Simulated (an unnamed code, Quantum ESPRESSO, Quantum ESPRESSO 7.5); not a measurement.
# 1T-ZrS2, layer by layer

Aim: screening, gap and ionisation potential of 1T-ZrS2 against the number of layers.

Calculated with Quantum ESPRESSO 7.5; plane-wave DFT, PBE, GBRV ultrasoft pseudopotentials (geometry by the unnamed code with PAW datasets; geometry under PBE and PBE-D3(BJ)).

## Step 1: Set-up

The cell holds 3 atoms: 2 S and 1 Zr. Cell: a = 3.680 Å, b = 3.680 Å, c = 20.151 Å, α = 90.0°, β = 90.0°, γ = 120.0°. It derives from ZrS2. Vacuum lies along c.

## Step 2: Geometry from the unnamed code, 1 layer

A relaxation in the unnamed code fixes the structure of this slab for the runs on it.

Input file input.yaml:

```yaml
crystal:
  lattice:
    - [3.68, 0.0, 0.0]
    - [-1.84, 3.1869734859, 0.0]
    - [0.0, 0.0, 20.1508041302]
  atoms:
    - { symbol: S, position: [0.6666666667, 0.3333333333, 0.4218193947] }
    - { symbol: Zr, position: [0.0, 0.0, 0.5] }
    - { symbol: S, position: [0.3333333333, 0.6666666667, 0.5781806053] }
kpoints:
  mp_grid: { grid: [12, 12, 1] }
hamiltonian:
  xc: pbe
scf:
  occupations: { method: fermi_dirac, width: 0.05 }
  convergence: { dr2_threshold: 1.0e-08 }
efield:
  axis: 3
  dipole_correction: true
  ramp_position: 0.97
  ramp_width: 0.04
relax:
  f_tol: 0.01
  cell: { fix: [c, alpha, beta] }
output:
  write_potential: true
  write_density: true
  volumetric_format: npy
```

On the command line:

```bash
$ dft run input.yaml --threads 4 --pin off --max-ram 8192MiB --backend cpu --events-out ev --progress --plain --runs-dir out
```

Numbers of over 12 decimals in the logs are rounded to 6 here.

The program printed:

```text
Warning: relax.cell: scf.convergence.dr2_threshold = 1e-8 eV is looser than the 3e-10 eV advised for a relaxation that steers and ends on the stress (1e-10 eV for each atom of the cell: 3). What an SCF threshold leaves in a stress goes as its square root, and in the free energy as the threshold itself, and one threshold admits the most on a small cell: [figures from the program's tests cut] Set scf.convergence.dr2_threshold to 3e-10 eV or tighter. The threshold is an SCF's pass mark: one that does not reach it within its budget of iterations ends unconverged, or closes short of it on a stop that the run arms, and scf.convergence.dr2_threshold's page says what that costs each kind of run
Engine: dft, aarch64-unknown-linux-gnu
Pseudopotentials: kind: paw
Pseudopotential: S, paw, valence charge 6, recommended cutoff 420 eV (normal), S.paw
Pseudopotential: Zr, paw, valence charge 12, recommended cutoff 420 eV (normal), Zr.paw
Functional definition: PBE
  parameter kappa = 0.804
  parameter beta = 0.066725
  exchange = pbe_x(kappa = kappa, mu = beta*pi^2/3)
  correlation = pbe_c(beta = beta)
Crystal: 3 atoms, lattice volume = 236.330 Å³
Basis set: ecut = 420 eV, 4627 PW (Γ), exchange–correlation on 50×50×270 points (8 copies of the dense FFT grid, shifted against one another)
Bands: 16, of which v1, the nominal top of the filled ones, is band 12 counted from 1 (11 counted from 0)
Symmetry: 6 space group operations
k-points: 19 of 144 (time reversal used)
Non-local potential: S, projectors of the file, l = 0: 2, l = 1: 2, l = 2: 2
Non-local potential: Zr, projectors of the file, l = 0: 3, l = 1: 2, l = 2: 2, l = 3: 2
PAW form: soft (Blöchl's): semilocal exchange-correlation on the pseudo side does not see the compensation charge
PAW one-centre angular grid: S, 110 points (default); XC on 64 Gauss nodes
PAW one-centre angular grid: Zr, 590 points (default); XC on 64 Gauss nodes
Initial density: superposition of atomic densities (neutral atoms: chi_scale 0, normalization atom), corrected by the library's trained network
Initial wavefunctions: pseudopotential atomic-orbital guess
Functional: x = pbe(κ = 0.804, μ = 0.219515), c = pbe(β = 0.066725)
SCF iter   1: F=—  HF=-5992.478810 eV  |F-HF|=—  |Δ(HF+E_count)|=         —  Δρ=6.75e-4  dr2=3.05e-3  ethr=1.77e-3  p=0.000 e·Å  D=7.48e-5 V/Å  ΔV_dip=-0.00 eV  dr2_dipole=5.27e-9  V_vac-E_F(+/−)=5.82/5.82 eV  ⟨swp⟩=7.5  Hψ=1878  notcnv=0
efield: sawtooth ramp at fractional position 0.9700 (set: `efield.ramp_position`, or a place that a band, a saddle search or an elastic batch's reference lends), width 0.0400; the density the first Hamiltonian is built on has a dipole p = 0.000 e·Å; the dipole correction subtracts the counter field D = 7.48e-5 V/Å, which shifts the + side's vacuum level by -0.00 eV against the − side's; the planar-averaged density in the ramp window peaks in size at 1.2e-5 e/Å³
preconditioner: auto → none  [insulator: Δε(μ)=0.804 eV  Ē_g=7.368 eV  σ=0.050 eV  W_gap=1.00  n_scr=10 (ndim 8)  ℏωp=9.7 eV  f_vac=0.667  D(μ)=0.00/eV (n_scr^D=0)  ε∞_Penn≈2.7]
SCF iter   2: F=—  HF=-5992.481401 eV  |F-HF|=—  |Δ(HF+E_count)|=   2.59e-3  Δρ=7.08e-4  dr2=4.41e-3  ethr=1.27e-5  p=0.000 e·Å  D=2.99e-5 V/Å  ΔV_dip=-0.00 eV  dr2_dipole=4.31e-9  V_vac-E_F(+/−)=5.97/5.97 eV  ⟨swp⟩=2.8  Hψ=752  notcnv=0
SCF iter   3: F=—  HF=-5992.481096 eV  |F-HF|=—  |Δ(HF+E_count)|=   3.04e-4  Δρ=3.68e-4  dr2=9.04e-4  ethr=1.27e-5  p=0.000 e·Å  D=7.93e-6 V/Å  ΔV_dip=-0.00 eV  dr2_dipole=3.85e-9  V_vac-E_F(+/−)=5.94/5.94 eV  ⟨swp⟩=2.0  Hψ=418  notcnv=0
SCF iter   4: F=—  HF=-5992.481300 eV  |F-HF|=—  |Δ(HF+E_count)|=   2.03e-4  Δρ=1.24e-4  dr2=5.94e-5  ethr=3.77e-6  p=0.000 e·Å  D=3.07e-5 V/Å  ΔV_dip=-0.00 eV  dr2_dipole=2.84e-8  V_vac-E_F(+/−)=5.97/5.97 eV  ⟨swp⟩=2.2  Hψ=369  notcnv=0
SCF iter   5: F=—  HF=-5992.481613 eV  |F-HF|=—  |Δ(HF+E_count)|=   3.14e-4  Δρ=3.85e-5  dr2=8.26e-6  ethr=2.48e-7  p=-0.000 e·Å  D=-1.17e-4 V/Å  ΔV_dip=0.00 eV  dr2_dipole=8.38e-7  V_vac-E_F(+/−)=5.99/5.99 eV  ⟨swp⟩=2.2  Hψ=426  notcnv=0
SCF iter   6: F=—  HF=-5992.481710 eV  |F-HF|=—  |Δ(HF+E_count)|=   9.64e-5  Δρ=5.08e-5  dr2=5.48e-5  ethr=3.44e-8  p=0.001 e·Å  D=4.95e-4 V/Å  ΔV_dip=-0.01 eV  dr2_dipole=1.49e-5  V_vac-E_F(+/−)=5.99/6.00 eV  ⟨swp⟩=3.5  Hψ=599  notcnv=0  recentre
SCF iter   7: F=—  HF=-5992.481704 eV  |F-HF|=—  |Δ(HF+E_count)|=   5.72e-6  Δρ=5.99e-6  dr2=1.21e-7  ethr=3.44e-8  p=-0.000 e·Å  D=-1.68e-5 V/Å  ΔV_dip=0.00 eV  dr2_dipole=1.55e-8  V_vac-E_F(+/−)=6.00/6.00 eV  ⟨swp⟩=2.0  Hψ=405  notcnv=0
SCF iter   8: F=—  HF=-5992.481704 eV  |F-HF|=—  |Δ(HF+E_count)|=   2.47e-7  Δρ=2.48e-6  dr2=1.78e-8  ethr=5.05e-10  p=-0.000 e·Å  D=-7.22e-7 V/Å  ΔV_dip=0.00 eV  dr2_dipole=2.01e-10  V_vac-E_F(+/−)=6.00/6.00 eV  ⟨swp⟩=2.3  Hψ=517  notcnv=0
SCF iter   9: F=-5992.481704 eV  HF=-5992.481704 eV  |F-HF|=1.28e-8  |Δ(HF+E_count)|=   2.78e-8  Δρ=5.89e-7  dr2=6.74e-10  ethr=4.17e-11  p=-0.000 e·Å  D=-4.76e-7 V/Å  ΔV_dip=0.00 eV  dr2_dipole=1.14e-12  V_vac-E_F(+/−)=6.00/6.00 eV  ⟨swp⟩=9.4  Hψ=1996  notcnv=0
SCF 1 converged in 9 iterations: F = -5992.481704 eV  dr2 = 6.74e-10
  greatest PAW one-centre occupation: 0.995 electrons in one spin orbital (limit 2), on the Zr atom at site 1 (counted from 0), in its partial waves of l = 0
relax step   1: F+E_penalty+E_count = -5992.48170411 eV  Δ(F+E_penalty+E_count) = +0.000e0 eV  max|allowed force component| = 1.281e0 eV/Å  Δτ_max = 0.0000 Å  P = -1.754 GPa  Ω = 236.330 Å³  fix = [c, alpha, beta]  reactions: c -2.737 GPa  (9 SCF iters, accepted)
Crystal: 3 atoms, lattice volume = 235.498 Å³
Initial density: handed on by an earlier stage of this run
Initial wavefunctions: those handed on with the density
iter 1 solved again at ethr=1.10e-3 eV; its pass at ethr=3.10e-3 eV (dr2=2.64e-1 eV) is discarded
SCF iter   1: F=—  HF=-5992.653617 eV  |F-HF|=—  |Δ(HF+E_count)|=         —  Δρ=5.94e-3  dr2=3.17e-1  ethr=1.10e-3  p=-0.000 e·Å  D=-4.82e-7 V/Å  ΔV_dip=0.00 eV  dr2_dipole=4.15e-12  V_vac-E_F(+/−)=6.07/6.07 eV  ⟨swp⟩=1.0  Hψ=2439  notcnv=0
efield: sawtooth ramp at fractional position 0.9700 (set: `efield.ramp_position`, or a place that a band, a saddle search or an elastic batch's reference lends), width 0.0400; the density the first Hamiltonian is built on has a dipole p = -0.000 e·Å; the dipole correction subtracts the counter field D = -4.82e-7 V/Å, which shifts the + side's vacuum level by +0.00 eV against the − side's; the planar-averaged density in the ramp window peaks in size at 2.3e-7 e/Å³
[...]
SCF iter   7: F=—  HF=-5992.644978 eV  |F-HF|=—  |Δ(HF+E_count)|=   4.96e-8  Δρ=1.09e-5  dr2=2.37e-6  ethr=7.44e-9  p=-0.000 e·Å  D=-1.09e-4 V/Å  ΔV_dip=0.00 eV  dr2_dipole=5.97e-7  V_vac-E_F(+/−)=5.90/5.90 eV  ⟨swp⟩=2.2  Hψ=404  notcnv=0
SCF iter   8: F=—  HF=-5992.644978 eV  |F-HF|=—  |Δ(HF+E_count)|=   2.76e-7  Δρ=4.60e-6  dr2=4.15e-7  ethr=7.44e-9  p=-0.000 e·Å  D=-4.53e-5 V/Å  ΔV_dip=0.00 eV  dr2_dipole=1.06e-7  V_vac-E_F(+/−)=5.90/5.90 eV  ⟨swp⟩=1.4  Hψ=311  notcnv=0
SCF iter   9: F=—  HF=-5992.644978 eV  |F-HF|=—  |Δ(HF+E_count)|=   5.31e-8  Δρ=9.80e-7  dr2=1.48e-8  ethr=1.73e-9  p=-0.000 e·Å  D=-7.28e-6 V/Å  ΔV_dip=0.00 eV  dr2_dipole=3.38e-9  V_vac-E_F(+/−)=5.90/5.90 eV  ⟨swp⟩=1.9  Hψ=336  notcnv=0
SCF iter  10: F=-5992.644978 eV  HF=-5992.644978 eV  |F-HF|=8.19e-11  |Δ(HF+E_count)|=   2.02e-9  Δρ=9.98e-8  dr2=9.84e-11  ethr=4.17e-11  p=-0.000 e·Å  D=-1.16e-6 V/Å  ΔV_dip=0.00 eV  dr2_dipole=2.57e-11  V_vac-E_F(+/−)=5.90/5.90 eV  ⟨swp⟩=9.0  Hψ=1905  notcnv=0
SCF 3 converged in 10 iterations: F = -5992.644978 eV  dr2 = 9.84e-11
relax step   3: F+E_penalty+E_count = -5992.64497787 eV  Δ(F+E_penalty+E_count) = -6.035e-2 eV  max|allowed force component| = 5.594e-2 eV/Å  Δτ_max = 0.0704 Å  P = -0.121 GPa  Ω = 237.644 Å³  energy of the carried Pulay correction = -3.236e-5 eV  fix = [c, alpha, beta]  reactions: c -0.110 GPa  (10 SCF iters, accepted)
[...]
relax step   4: F+E_penalty+E_count = -5992.64539717 eV  Δ(F+E_penalty+E_count) = -4.193e-4 eV  max|allowed force component| = 2.866e-3 eV/Å  Δτ_max = 0.0030 Å  P = -0.013 GPa  Ω = 237.133 Å³  energy of the carried Pulay correction = -1.980e-5 eV  fix = [c, alpha, beta]  reactions: c -0.006 GPa  (7 SCF iters, accepted)
Initial wavefunctions: pseudopotential atomic-orbital guess (no wavefunctions were taken with the density)
iter 1 solved again at ethr=1.00e-6 eV; its pass at ethr=3.10e-3 eV (dr2=2.40e-4 eV) is discarded
SCF iter   1: F=—  HF=-5992.645367 eV  |F-HF|=—  |Δ(HF+E_count)|=         —  Δρ=3.27e-6  dr2=4.61e-9  ethr=1.00e-6  p=0.000 e·Å  D=2.37e-6 V/Å  ΔV_dip=-0.00 eV  dr2_dipole=3.24e-10  V_vac-E_F(+/−)=5.89/5.89 eV  ⟨swp⟩=3.4  Hψ=2828  notcnv=0
efield: sawtooth ramp at fractional position 0.9700 (set: `efield.ramp_position`, or a place that a band, a saddle search or an elastic batch's reference lends), width 0.0400; the density the first Hamiltonian is built on has a dipole p = 0.000 e·Å; the dipole correction subtracts the counter field D = 2.37e-6 V/Å, which shifts the + side's vacuum level by -0.00 eV against the − side's; the planar-averaged density in the ramp window peaks in size at 2.9e-7 e/Å³
eigensolver tolerance schedule: the retry pair's looser diagonalisation over-reported the residual by 52082.91 of it (diagonalisation noise at an unbounded share of the residual, at the tolerance the schedule requests for it); recorded, not acted on — ethr = c·dr2/N_el stays at c = 1.0e-1
preconditioner: auto → none  [insulator: Δε(μ)=1.203 eV  Ē_g=7.683 eV  σ=0.050 eV  W_gap=1.00  n_scr=10 (ndim 8)  ℏωp=9.6 eV  f_vac=0.678  D(μ)=0.00/eV (n_scr^D=0)  ε∞_Penn≈2.6]
SCF iter   2: F=—  HF=-5992.645422 eV  |F-HF|=—  |Δ(HF+E_count)|=   5.51e-5  Δρ=1.76e-6  dr2=1.51e-8  ethr=1.92e-11  p=-0.000 e·Å  D=-8.74e-6 V/Å  ΔV_dip=0.00 eV  dr2_dipole=3.64e-9  V_vac-E_F(+/−)=5.89/5.89 eV  ⟨swp⟩=14.7  Hψ=2892  notcnv=0
SCF iter   3: F=-5992.645425 eV  HF=-5992.645423 eV  |F-HF|=2.72e-6  |Δ(HF+E_count)|=   9.40e-7  Δρ=1.38e-6  dr2=7.31e-9  ethr=1.92e-11  p=0.000 e·Å  D=5.71e-6 V/Å  ΔV_dip=-0.00 eV  dr2_dipole=1.76e-9  V_vac-E_F(+/−)=5.89/5.89 eV  ⟨swp⟩=6.9  Hψ=1945  notcnv=0
SCF 5 converged in 3 iterations: F = -5992.645425 eV  dr2 = 7.31e-9
relax step   5: F+E_penalty+E_count = -5992.64542543 eV  Δ(F+E_penalty+E_count) = -2.826e-5 eV  max|allowed force component| = 2.917e-3 eV/Å  Δτ_max = 0.0000 Å  P = -0.012 GPa  Ω = 237.133 Å³  fix = [c, alpha, beta]  reactions: c -0.006 GPa  stress off target by 1.58e-2 GPa on what of the cell is left free  SCF on the basis re-selected at this cell (its energy is not comparable with the rows above)  (3 SCF iters)
basis re-selected at this cell: Δ(F+E_penalty+E_count) = -2.826e-5 eV, ΔP = +0.001 GPa vs the last step (what re-selecting the basis moved, of the pressure what is left beyond the Pulay correction that the steps carried, after the strain that the cell walked since its last selection, with what the two solves' SCF thresholds leave and, on support functions, any second-order correction that the steps lacked; it is no m [...]
WARN: The input density's exchange-correlation potential varies sharply where the density is thin. Do not read a vacuum level from v_tot or v_xc, or from such a field of the output density. On a cell that repeats whose density bears no net charge and no dipole along the vacuum's axis use v_es (v_loc + v_h of the components); under efield.dipole_correction with no amplitude use v_es + v_field, which holds any external [...]
SCF converged after 3 iterations
Free energy (F): -5992.645425 eV
Harris-Foulkes:  -5992.645423 eV  (|F-HF|=2.72e-6)
Internal energy: -5992.645425 eV  (E = F + TS)
E sigma→0 (E₀):  -5992.645425 eV
Entropy (-TS):   -0.000000 eV (-0.000 meV/atom)
Fermi energy:    -2.047022 eV
Dipole field:    D = -0.000046 V/Å  (p = -0.000060 e·Å, saw-weighted, corrected)
Work function:   Φ+ = 5.8936 eV   Φ− = 5.8927 eV
Levels:          The Fermi level and band energies are counted from a zero that moves with the ramp; work functions are not
--- Per-component energies (eV) ---
  E_band       = -393.439694
  E_kinetic    = 545.584250
  E_local      = -10499.905888  (includes V_loc(G=0)·N_el)
  E_nonlocal   = 134.492323
  E_hartree    = 4940.924887
  E_xc         = -356.416040
  E_vxc        = -366.321180  (∫ρ·V_xc dr)
  E_paw        = -4153.772713  (= ΣΔE_a)
  E_vpaw       = -89.138283  (= ΣTr[D̂ρ^β])
  E_aug_tail   = 0.000027  (compensation charges beyond the density's cutoff)
  E_efield     = 0.000000  (sawtooth field / dipole correction)
  E_vefield    = 0.000223  (∫n·V_field dr)
  E_ewald      = 3396.447729
  E_smearing   = -0.000000  (= −TS)
  E_closure    = -0.000000  (closes the sum)
  Σ components = -5992.645425   (vs F -5992.645425, Δ=0.00e0)
--- Forces (eV/Å), atoms counted from 1 ---
  atom   1  S     -0.00000000    -0.00000000     0.00292845
  atom   2  Zr     0.00000000    -0.00000000    -0.00006705
  atom   3  S      0.00000000     0.00000000    -0.00282770
  max |Σ_I F_I| component: 3.37e-5 eV/Å
--- Stress (GPa, compression-positive) ---
       -0.015763       0.000000       0.000000
        0.000000      -0.015763      -0.000000
        0.000000      -0.000000      -0.005582
  P = ⅓ Tr σ = -0.0124 GPa (-0.124 kbar)
--- Band table (eV; the first three rows and the last of 19) ---
  k-point 0: bands = [... 8 lower, -5.2228, -3.4060, -2.6243, -2.6243, -0.9320, -0.9320, 0.0142, 2.6060]
  k-point 1: bands = [... 8 lower, -5.1801, -3.2492, -3.0765, -2.8216, -0.8604, -0.6904, 0.1106, 2.2456]
  k-point 2: bands = [... 8 lower, -5.0746, -3.9820, -3.1805, -3.0063, -0.9078, -0.2164, 0.3559, 1.8622]
  k-point 18: bands = [... 8 lower, -5.6595, -4.3745, -4.3744, -4.1314, -0.2388, 0.5453, 0.5453, 2.6731]
--- Relaxed structure (4 steps of the walk, 4 accepted, 1 SCFs on fresh bases) ---
  F+E_penalty+E_count = -5992.64542543 eV   max|allowed force component| = 2.917e-3 eV/Å   (the final SCF, on the basis selected at the relaxed cell)
  cell:  # Å, volume = 237.1332 Å³
    - [3.686249, 2.3125478274004327e-19, 0]
    - [-1.843124, 3.192385, 0]
    - [0, 0, 20.1508041302]
  atoms:
    - { symbol: S, position: [0.666667, 0.333333, 0.428147] }
    - { symbol: Zr, position: [0, 0, 0.500000] }
    - { symbol: S, position: [0.333333, 0.666667, 0.571853] }
```

Elapsed: 7.6 s, on 4 threads of Arm Neoverse V2, shared host; peak memory 0.49 GiB; 29 s of CPU time.

The steps of the relaxation:

| step | energy less that of the first step (eV) | largest force component (eV/Å) | pressure (GPa) | volume (Å³) |
| --- | --- | --- | --- | --- |
| 1 | 0.0000 | 1.2811 | -1.75 | 236.33 |
| 2 | -0.1029 | 0.8317 | 1.31 | 235.50 |
| 3 | -0.1633 | 0.0559 | -0.12 | 237.64 |
| 4 | -0.1637 | 0.0029 | -0.01 | 237.13 |
| 5* | -0.1637 | 0.0029 | -0.01 | 237.13 |

Relaxation steps marked * repeat the geometry before them on a plane-wave basis chosen anew for their cell, so energy and pressure can jump there.

Forces are held to the 6 operations that the run works with; a distortion that breaks them can't arise in this run.

| cell as run | before | after | change |
| --- | --- | --- | --- |
| a (Å) | 3.680 | 3.686 | +0.2 % |
| b (Å) | 3.680 | 3.686 | +0.2 % |

The atoms that moved most (Å, along periodic axes as changes of fractional coordinates times the final cell, across vacuum about the mean position):

| atom | dx | dy | dz | length |
| --- | --- | --- | --- | --- |
| S3 | 0.000 | 0.000 | -0.128 | 0.128 |
| S1 | 0.000 | 0.000 | 0.128 | 0.128 |

Final coordinates:

```cif
data_structure
_symmetry_space_group_name_H-M 'P 1'
_symmetry_Int_Tables_number 1
_cell_length_a 3.6862
_cell_length_b 3.6862
_cell_length_c 20.1508
_cell_angle_alpha 90.000
_cell_angle_beta 90.000
_cell_angle_gamma 120.000
_cell_volume 237.13
loop_
_atom_site_label
_atom_site_type_symbol
_atom_site_fract_x
_atom_site_fract_y
_atom_site_fract_z
_atom_site_occupancy
S1 S 0.66667 0.33333 0.42815 1
Zr2 Zr 0.00000 0.00000 0.50000 1
S3 S 0.33333 0.66667 0.57185 1
```

This step gave:

* free energy: -5992.6454 eV
* Fermi energy: -2.047 eV
* gap by band count: 1.203 eV
* symmetry operations: 6
* dipole along the normal: -6.04e-5 e·Å
* vacuum level at the upper face over a Fermi level inside the gap: 5.894 eV
* vacuum level at the lower face over a Fermi level inside the gap: 5.893 eV

[end of part 1 of 7]

[Logs are printed without paths, hosts, clocks, repeated set-up lines and the standing remarks that a program may print on its own settings, such as how far it seeks lower states.]

[Hosts, paths, dates, database ids (printed as entryN), source tags and the programs' standing remarks are cut or masked in the printed files.]

[Maps of the electrostatic potential energy from the unnamed code leave out the sawtooth potential of an applied field or a dipole correction, so their vacuum need not be flat; planar profiles and work functions include it.]
